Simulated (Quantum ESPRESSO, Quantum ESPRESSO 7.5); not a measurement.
# 1T-SnS2, 1 layer, rectangular cell: a series in strain along the second axis

What law, if any, do the results for 1T-SnS2, 1 layer, rectangular cell follow against strain along the second axis?

Program: Quantum ESPRESSO 7.5. Level of theory: plane-wave DFT, PBE, GBRV ultrasoft pseudopotentials. Results are calculated unless marked as measured.

### 1. The starting structure

The cell holds 6 atoms: 4 S and 2 Sn. Its edges and angles: a = 3.700 Å, b = 6.409 Å, c = 16.815 Å, α = 90.0°, β = 90.0°, γ = 90.0°. It derives from SnS2. Vacuum lies along c.

Set-up: Cell and atoms are first relaxed; each strained cell is then held, the other axis too, and the atoms relax in it. A periodic run with 15 Å of vacuum in the starting cell gives the vacuum levels, and bands follow along a path.

Members -2, -1, 0, 1 and 2 took the same steps and show in the table alone.

### 2. Relaxing cell and ions of the reference

What the set-up leaves free in this member is relaxed.

File ref.relax.in:

```
&control
  prefix = 'ref.relax'
  outdir = './out'
  pseudo_dir = './pseudo'
  nstep = 80
  forc_conv_thr = 0.0004
  calculation = 'vc-relax'
  etot_conv_thr = 1e-06
/
&system
  ibrav = 0
  nat = 6
  ntyp = 2
  ecutwfc = 50
  ecutrho = 250
  occupations = 'smearing'
  smearing = 'fd'
  degauss = 0.004
/
&electrons
  conv_thr = 1e-09
  mixing_beta = 0.4
  electron_maxstep = 120
  mixing_mode = 'plain'
/
&ions
/
&cell
  cell_dofree = '2Dxy'
  press_conv_thr = 0.3
/
ATOMIC_SPECIES
  S   32.0600  s_pbe_v1.4.uspp.F.UPF
  Sn  118.7100  sn_pbe_v1.4.uspp.F.UPF
CELL_PARAMETERS angstrom
  3.70000000000000 0.00000000000000 0.00000000000000
  0.00000000000000 6.40858798800485 0.00000000000000
  0.00000000000000 0.00000000000000 16.81516684265295
ATOMIC_POSITIONS crystal
  S   0.500000000000 0.166666666600 0.446025904481
  S   0.000000000100 0.666666666600 0.446025904481
  Sn  0.000000000000 0.000000000000 0.500000000000
  Sn  0.500000000000 0.500000000000 0.500000000000
  S   0.000000000000 0.333333333400 0.553974095519
  S   0.500000000000 0.833333333400 0.553974095519
K_POINTS automatic
  8 4 1 0 0 0
```

On the command line:

```bash
$ OMP_NUM_THREADS=1 mpirun -n 4 pw.x -nk 2 -in ref.relax.in > ref.relax.out
```

What it wrote:

```text
Program PWSCF v.7.5 starts
[citation notice left out]

     Parallel version (MPI & OpenMP), running on       4 processor cores
     Number of MPI processes:                 4
     Threads/MPI process:                     1

     MPI processes distributed on     1 nodes
[...]
Current dimensions of program PWSCF are:
     Max number of different atomic species (ntypx) = 10
     Max number of k-points (npk) =  40000
     Max angular momentum in pseudopotentials (lmaxx) =  4
     Found identity + ( -0.5000 -0.5000  0.0000) symmetry
     This is a supercell, fractional translations are disabled
     Message from routine setup:
     using ibrav=0 with symmetry is DISCOURAGED, use correct ibrav instead

     K-points division:     npool     =       2
     R & G space division:  proc/nbgrp/npool/nimage =       2
     Subspace diagonalization in iterative solution of the eigenvalue problem:
     a serial algorithm will be used

     Parallelization info
     --------------------
     sticks:   dense  smooth     PW     G-vecs:    dense   smooth      PW
     Min         843     676    194                89849    64312    9952
     Max         844     677    195                89856    64319    9961
     Sum        1687    1353    389               179705   128631   19913

     Using Slab Decomposition

     bravais-lattice index     =            0
     lattice parameter (alat)  =       6.9920  a.u.
     unit-cell volume          =    2690.6788 (a.u.)^3
     number of atoms/cell      =            6
     number of atomic types    =            2
     number of electrons       =        52.00
     number of Kohn-Sham states=           31
     kinetic-energy cutoff     =      50.0000  Ry
     charge density cutoff     =     250.0000  Ry
     scf convergence threshold =      1.0E-09
     mixing beta               =       0.4000
     number of iterations used =            8  plain     mixing
     energy convergence thresh.=      1.0E-06
     force convergence thresh. =      4.0E-04
     press convergence thresh. =      3.0E-01
     Exchange-correlation=  SLA  PW   PBX  PBC
                           (   1   4   3   4   0   0   0)
     nstep                     =           80

     celldm(1)=   6.991987  celldm(2)=   0.000000  celldm(3)=   0.000000
     celldm(4)=   0.000000  celldm(5)=   0.000000  celldm(6)=   0.000000

     crystal axes: (cart. coord. in units of alat)
               a(1) = (   1.000000   0.000000   0.000000 )
               a(2) = (   0.000000   1.732051   0.000000 )
               a(3) = (   0.000000   0.000000   4.544640 )

     reciprocal axes: (cart. coord. in units 2 pi/alat)
               b(1) = (  1.000000  0.000000  0.000000 )
               b(2) = (  0.000000  0.577350  0.000000 )
               b(3) = (  0.000000  0.000000  0.220039 )

     PseudoPot. # 1 for S  read from file:
     ./pseudo/s_pbe_v1.4.uspp.F.UPF
     Pseudo is Ultrasoft + core correction, Zval =  6.0
     Generated by new atomic code, or converted to UPF format
     Using radial grid of  907 points,  6 beta functions with:
                l(1) =   0
                l(2) =   0
                l(3) =   1
                l(4) =   1
                l(5) =   2
                l(6) =   2
     Q(r) pseudized with  8 coefficients,  rinner =    1.300   1.300   1.300
                                                       1.300   1.300

     PseudoPot. # 2 for Sn read from file:
     ./pseudo/sn_pbe_v1.4.uspp.F.UPF
     Pseudo is Ultrasoft + core correction, Zval = 14.0
     Generated by new atomic code, or converted to UPF format
     Using radial grid of  891 points,  6 beta functions with:
                l(1) =   0
                l(2) =   0
                l(3) =   1
                l(4) =   1
                l(5) =   2
                l(6) =   2
     Q(r) pseudized with  8 coefficients,  rinner =    1.350   1.350   1.350
                                                       1.350   1.350

     atomic species   valence    mass     pseudopotential
     S                 6.00    32.06000     S ( 1.00)
     Sn               14.00   118.71000     Sn( 1.00)

      4 Sym. Ops., with inversion, found

   Cartesian axes

     site n.     atom                  positions (alat units)
         1        S      tau(   1) = (   0.5000000   0.2886751   2.0270270  )
         2        S      tau(   2) = (   0.0000000   1.1547005   2.0270270  )
         3        Sn     tau(   3) = (   0.0000000   0.0000000   2.2723198  )
         4        Sn     tau(   4) = (   0.5000000   0.8660254   2.2723198  )
         5        S      tau(   5) = (   0.0000000   0.5773503   2.5176127  )
         6        S      tau(   6) = (   0.5000000   1.4433757   2.5176127  )

     number of k points=    15  Fermi-Dirac smearing, width (Ry)=  0.0040
                       cart. coord. in units 2pi/alat
        k(    1) = (   0.0000000   0.0000000   0.0000000), wk =   0.0625000
        k(    2) = (   0.0000000   0.1443376   0.0000000), wk =   0.1250000
        k(    3) = (   0.0000000  -0.2886751   0.0000000), wk =   0.0625000
        k(    4) = (   0.1250000   0.0000000   0.0000000), wk =   0.1250000
        k(    5) = (   0.1250000   0.1443376   0.0000000), wk =   0.2500000
        k(    6) = (   0.1250000  -0.2886751   0.0000000), wk =   0.1250000
        k(    7) = (   0.2500000   0.0000000   0.0000000), wk =   0.1250000
        k(    8) = (   0.2500000   0.1443376   0.0000000), wk =   0.2500000
        k(    9) = (   0.2500000  -0.2886751   0.0000000), wk =   0.1250000
        k(   10) = (   0.3750000   0.0000000   0.0000000), wk =   0.1250000
[...]
k(   15) = (  -0.5000000  -0.2886751   0.0000000), wk =   0.0625000

     Dense  grid:   179705 G-vectors     FFT dimensions: (  36,  64, 160)

     Smooth grid:   128631 G-vectors     FFT dimensions: (  32,  60, 144)

     Estimated max dynamical RAM per process >     243.21 MB

     Estimated total dynamical RAM >     928.98 MB

     Check: negative core charge=   -0.000001

     Initial potential from superposition of free atoms

     starting charge      49.9998, renormalised to      52.0000

     negative rho (up, down):  3.306E-04 0.000E+00
     Starting wfcs are   34 randomized atomic wfcs

     total cpu time spent up to now is        2.2 secs

     per-process dynamical memory:   104.5 Mb

     Self-consistent Calculation

     iteration #  1     ecut=    50.00 Ry     beta= 0.40
     Davidson diagonalization with overlap
     ethr =  1.00E-02,  avg # of iterations =  5.2

     negative rho (up, down):  1.993E-04 0.000E+00

[...]
S                0.5000000000        0.8333226309        0.5725147641

[...]
NEW-OLD atomic charge density approx. for the potential
     New effective cutoffs (rho, wfc):  249.12   49.79

     Check: negative core charge=   -0.000001

     negative rho (up, down):  6.648E-04 0.000E+00

     total cpu time spent up to now is      132.1 secs

     per-process dynamical memory:   125.9 Mb

     Self-consistent Calculation

     iteration #  1     ecut=    50.00 Ry     beta= 0.40
     Davidson diagonalization with overlap
     c_bands:  1 eigenvalues not converged
     c_bands:  1 eigenvalues not converged
     ethr =  1.00E-06,  avg # of iterations = 17.1

     negative rho (up, down):  6.382E-04 0.000E+00

     total cpu time spent up to now is      147.3 secs

     total energy              =    -414.97288104 Ry
     estimated scf accuracy    <       0.01529111 Ry

[...]
iteration # 10     ecut=    50.00 Ry     beta= 0.40
[...]
negative rho (up, down):  6.373E-04 0.000E+00

[...]
End of self-consistent calculation

[...]
the Fermi energy is    -1.9081 ev

!    total energy              =    -414.97583744 Ry
     estimated scf accuracy    <          1.1E-10 Ry
     smearing contrib. (-TS)   =      -0.00000024 Ry
     internal energy E=F+TS    =    -414.97583720 Ry

     The total energy is F=E-TS. E is the sum of the following terms:
     one-electron contribution =   -1335.67887958 Ry
     hartree contribution      =     680.55599557 Ry
     xc contribution           =    -119.96812102 Ry
     ewald contribution        =     360.11516783 Ry

     convergence has been achieved in  10 iterations

     negative rho (up, down):  6.373E-04 0.000E+00

     Forces acting on atoms (cartesian axes, Ry/au):

     atom    1 type  1   force =    -0.00000000    0.00004354   -0.06092779
     atom    2 type  1   force =     0.00000000    0.00004330   -0.06092750
     atom    3 type  2   force =     0.00000000    0.00000000    0.00000000
     atom    4 type  2   force =     0.00000000    0.00000000    0.00000000
     atom    5 type  1   force =    -0.00000000   -0.00004330    0.06092750
     atom    6 type  1   force =    -0.00000000   -0.00004354    0.06092779

     Total force =     0.121855     Total SCF correction =     0.000003

     Computing stress (Cartesian axis) and pressure

     negative rho (up, down):  6.373E-04 0.000E+00
          total   stress  (Ry/bohr**3)                   (kbar)     P=        8.59
   0.00000267   0.00000000   0.00000000            0.39        0.00        0.00
   0.00000000   0.00000282   0.00000003            0.00        0.41        0.00
   0.00000000   0.00000003   0.00016976            0.00        0.00       24.97

     Energy error            =      1.7E-01 Ry
     Gradient error          =      6.1E-02 Ry/Bohr
     Cell gradient error     =      4.1E-01 kbar

     number of scf cycles    =   3
     number of bfgs steps    =   2

     enthalpy           old  =    -414.8022277650 Ry
     enthalpy           new  =    -414.9758374352 Ry

     CASE: enthalpy          _new < enthalpy          _old

     new trust radius        =       0.1854907304 bohr
     new conv_thr            =       0.0000000010 Ry

     new unit-cell volume =   3021.19200 a.u.^3 (   447.69446 Ang^3 )
     density =      1.35627 g/cm^3

CELL_PARAMETERS (angstrom)
   3.920691221   0.000000000   0.000000000
   0.000000000   6.790752528   0.000000000
   0.000000000   0.000000000  16.815166843

ATOMIC_POSITIONS (crystal)
S                0.5000000000        0.1666853224        0.4216478003
S                0.0000000001        0.6666853013        0.4216478105
Sn               0.0000000000        0.0000000000        0.5000000000
Sn               0.5000000000        0.5000000000        0.5000000000
S                0.0000000000        0.3333146987        0.5783521895
S                0.5000000000        0.8333146776        0.5783521997

[...]
NEW-OLD atomic charge density approx. for the potential
     New effective cutoffs (rho, wfc):  249.05   49.76

     negative rho (up, down):  6.468E-04 0.000E+00

     total cpu time spent up to now is      194.5 secs

     per-process dynamical memory:   125.9 Mb

[...]
!    total energy              =    -415.00495390 Ry
[...]
Total force =     0.050182     Total SCF correction =     0.000004
[...]
number of bfgs steps    =   3
[...]
new trust radius        =       0.0975446778 bohr
[...]
!    total energy              =    -415.01227158 Ry
[...]
Total force =     0.019334     Total SCF correction =     0.000005
[...]
number of bfgs steps    =   4
[...]
new trust radius        =       0.0911738298 bohr
[...]
!    total energy              =    -415.01936707 Ry
[...]
Total force =     0.004767     Total SCF correction =     0.000011
[...]
number of bfgs steps    =   5
[...]
new trust radius        =       0.1002912114 bohr
[...]
!    total energy              =    -415.02656210 Ry
[...]
Total force =     0.018557     Total SCF correction =     0.000013
[...]
number of bfgs steps    =   6
[...]
new trust radius        =       0.1504370826 bohr
[...]
!    total energy              =    -415.03545503 Ry
[...]
Total force =     0.027801     Total SCF correction =     0.000033
[...]
number of bfgs steps    =   7
[...]
new trust radius        =       0.2256558040 bohr
[...]
!    total energy              =    -415.04478796 Ry
[...]
Total force =     0.027333     Total SCF correction =     0.000028
[...]
number of bfgs steps    =   8
[...]
new trust radius        =       0.1537269041 bohr
[...]
Self-consistent Calculation

     iteration #  1     ecut=    50.00 Ry     beta= 0.40
     Davidson diagonalization with overlap
     ethr =  1.00E-06,  avg # of iterations =  9.6

     negative rho (up, down):  4.040E-04 0.000E+00

     total cpu time spent up to now is      527.6 secs

     total energy              =    -415.04779351 Ry
     estimated scf accuracy    <       0.00021309 Ry

[...]
iteration #  8     ecut=    50.00 Ry     beta= 0.40
[...]
negative rho (up, down):  4.117E-04 0.000E+00

[...]
End of self-consistent calculation

          k = 0.0000 0.0000 0.0000 ( 16059 PWs)   bands (ev):

   -23.0737 -23.0065 -23.0065 -22.9798 -22.9709 -22.9651 -22.9420 -22.9419
   -22.9150 -22.9133 -15.5433 -13.8686 -13.7462 -13.2218  -8.8480  -7.1738
    -6.4649  -4.3439  -4.2420  -3.0990  -2.7390  -2.6348  -2.6324  -2.4634
    -2.2721  -2.2721  -0.6838   0.1723   1.6757   2.5580   3.2579

          k = 0.0000 0.1455 0.0000 ( 16043 PWs)   bands (ev):

   -23.0627 -23.0142 -22.9973 -22.9754 -22.9716 -22.9588 -22.9482 -22.9421
   -22.9235 -22.9208 -15.3748 -14.2121 -13.7476 -13.2033  -8.4003  -7.2170
    -6.0998  -4.2701  -4.1694  -3.7130  -3.0514  -3.0253  -2.8882  -2.7344
    -2.4032  -2.1890  -0.3862   0.6457   2.3406   2.6606   3.1378

          k = 0.0000-0.2911 0.0000 ( 16040 PWs)   bands (ev):

   -23.0370 -23.0370 -22.9795 -22.9795 -22.9637 -22.9637 -22.9392 -22.9392
   -22.9379 -22.9379 -14.8938 -14.8938 -13.4515 -13.4515  -7.5758  -7.5758
    -5.1662  -5.1662  -3.8911  -3.8911  -3.6888  -3.6888  -2.8463  -2.8463
    -2.2661  -2.2661   0.3402   0.3402   2.6852   2.6852   3.9550

          k = 0.1260 0.0000 0.0000 ( 16043 PWs)   bands (ev):

   -23.0633 -23.0118 -22
[key lines of the parts left out:]
total energy              =    -415.04783613 Ry
the Fermi energy is    -1.6301 ev
convergence has been achieved in   9 iterations
```

The job ended after 13 min (4 MPI ranks of Arm Neoverse V1, shared host; peak memory 1.1 GiB).

The steps of the relaxation:

```
step  energy less that of the first step (eV)  largest force (eV/Å)  volume (Å³)
   1                                   0.0000                6.2105       398.72
   2                                  -3.9025                3.8723       419.40
   3                                  -6.2646                1.5665       441.21
   4                                  -6.6608                0.6451       447.69
   5                                  -6.7603                0.2486       447.12
   6                                  -6.8569                0.0613       441.69
   7                                  -6.9548                0.2386       433.61
   8                                  -7.0757                0.3574       421.64
   9                                  -7.2027                0.3514       403.99
  10                                  -7.2442                0.1225       392.19
  11                                  -7.2478                0.0265       393.68
  12                                  -7.2480                0.0015       394.21
  13                                  -7.2480                0.0013       394.21
  14                                  -7.2388                0.0013       394.21
```

```
cell as run  before  after  change
      a (Å)   3.700  3.679  -0.6 %
      b (Å)   6.409  6.372  -0.6 %
```

The atoms that moved most (Å, along periodic axes as changes of fractional coordinates times the final cell, across vacuum about the mean position):

```
atom     dx     dy      dz  length
  S5  0.000  0.000   0.578   0.578
  S2  0.000  0.000  -0.578   0.578
  S6  0.000  0.000   0.578   0.578
  S1  0.000  0.000  -0.578   0.578
```

 The last row is no step: it is a fresh SCF in the final cell with a new plane-wave basis, +9 meV from the row before.

Read from the output:

```
free energy  : -5647.0081 eV
Fermi energy : -1.462 eV
```

(Part 1 of 7 ends here.)

[Logs are printed without paths, hosts, clocks, repeated set-up lines and the standing remarks that a program may print on its own settings, such as how far it seeks lower states.]

[Hosts, paths, dates, database ids (printed as entryN), source tags and the programs' standing remarks are cut or masked in the printed files.]

[Maps of the electrostatic potential energy from the unnamed code leave out the sawtooth potential of an applied field or a dipole correction, so their vacuum need not be flat; planar profiles and work functions include it.]
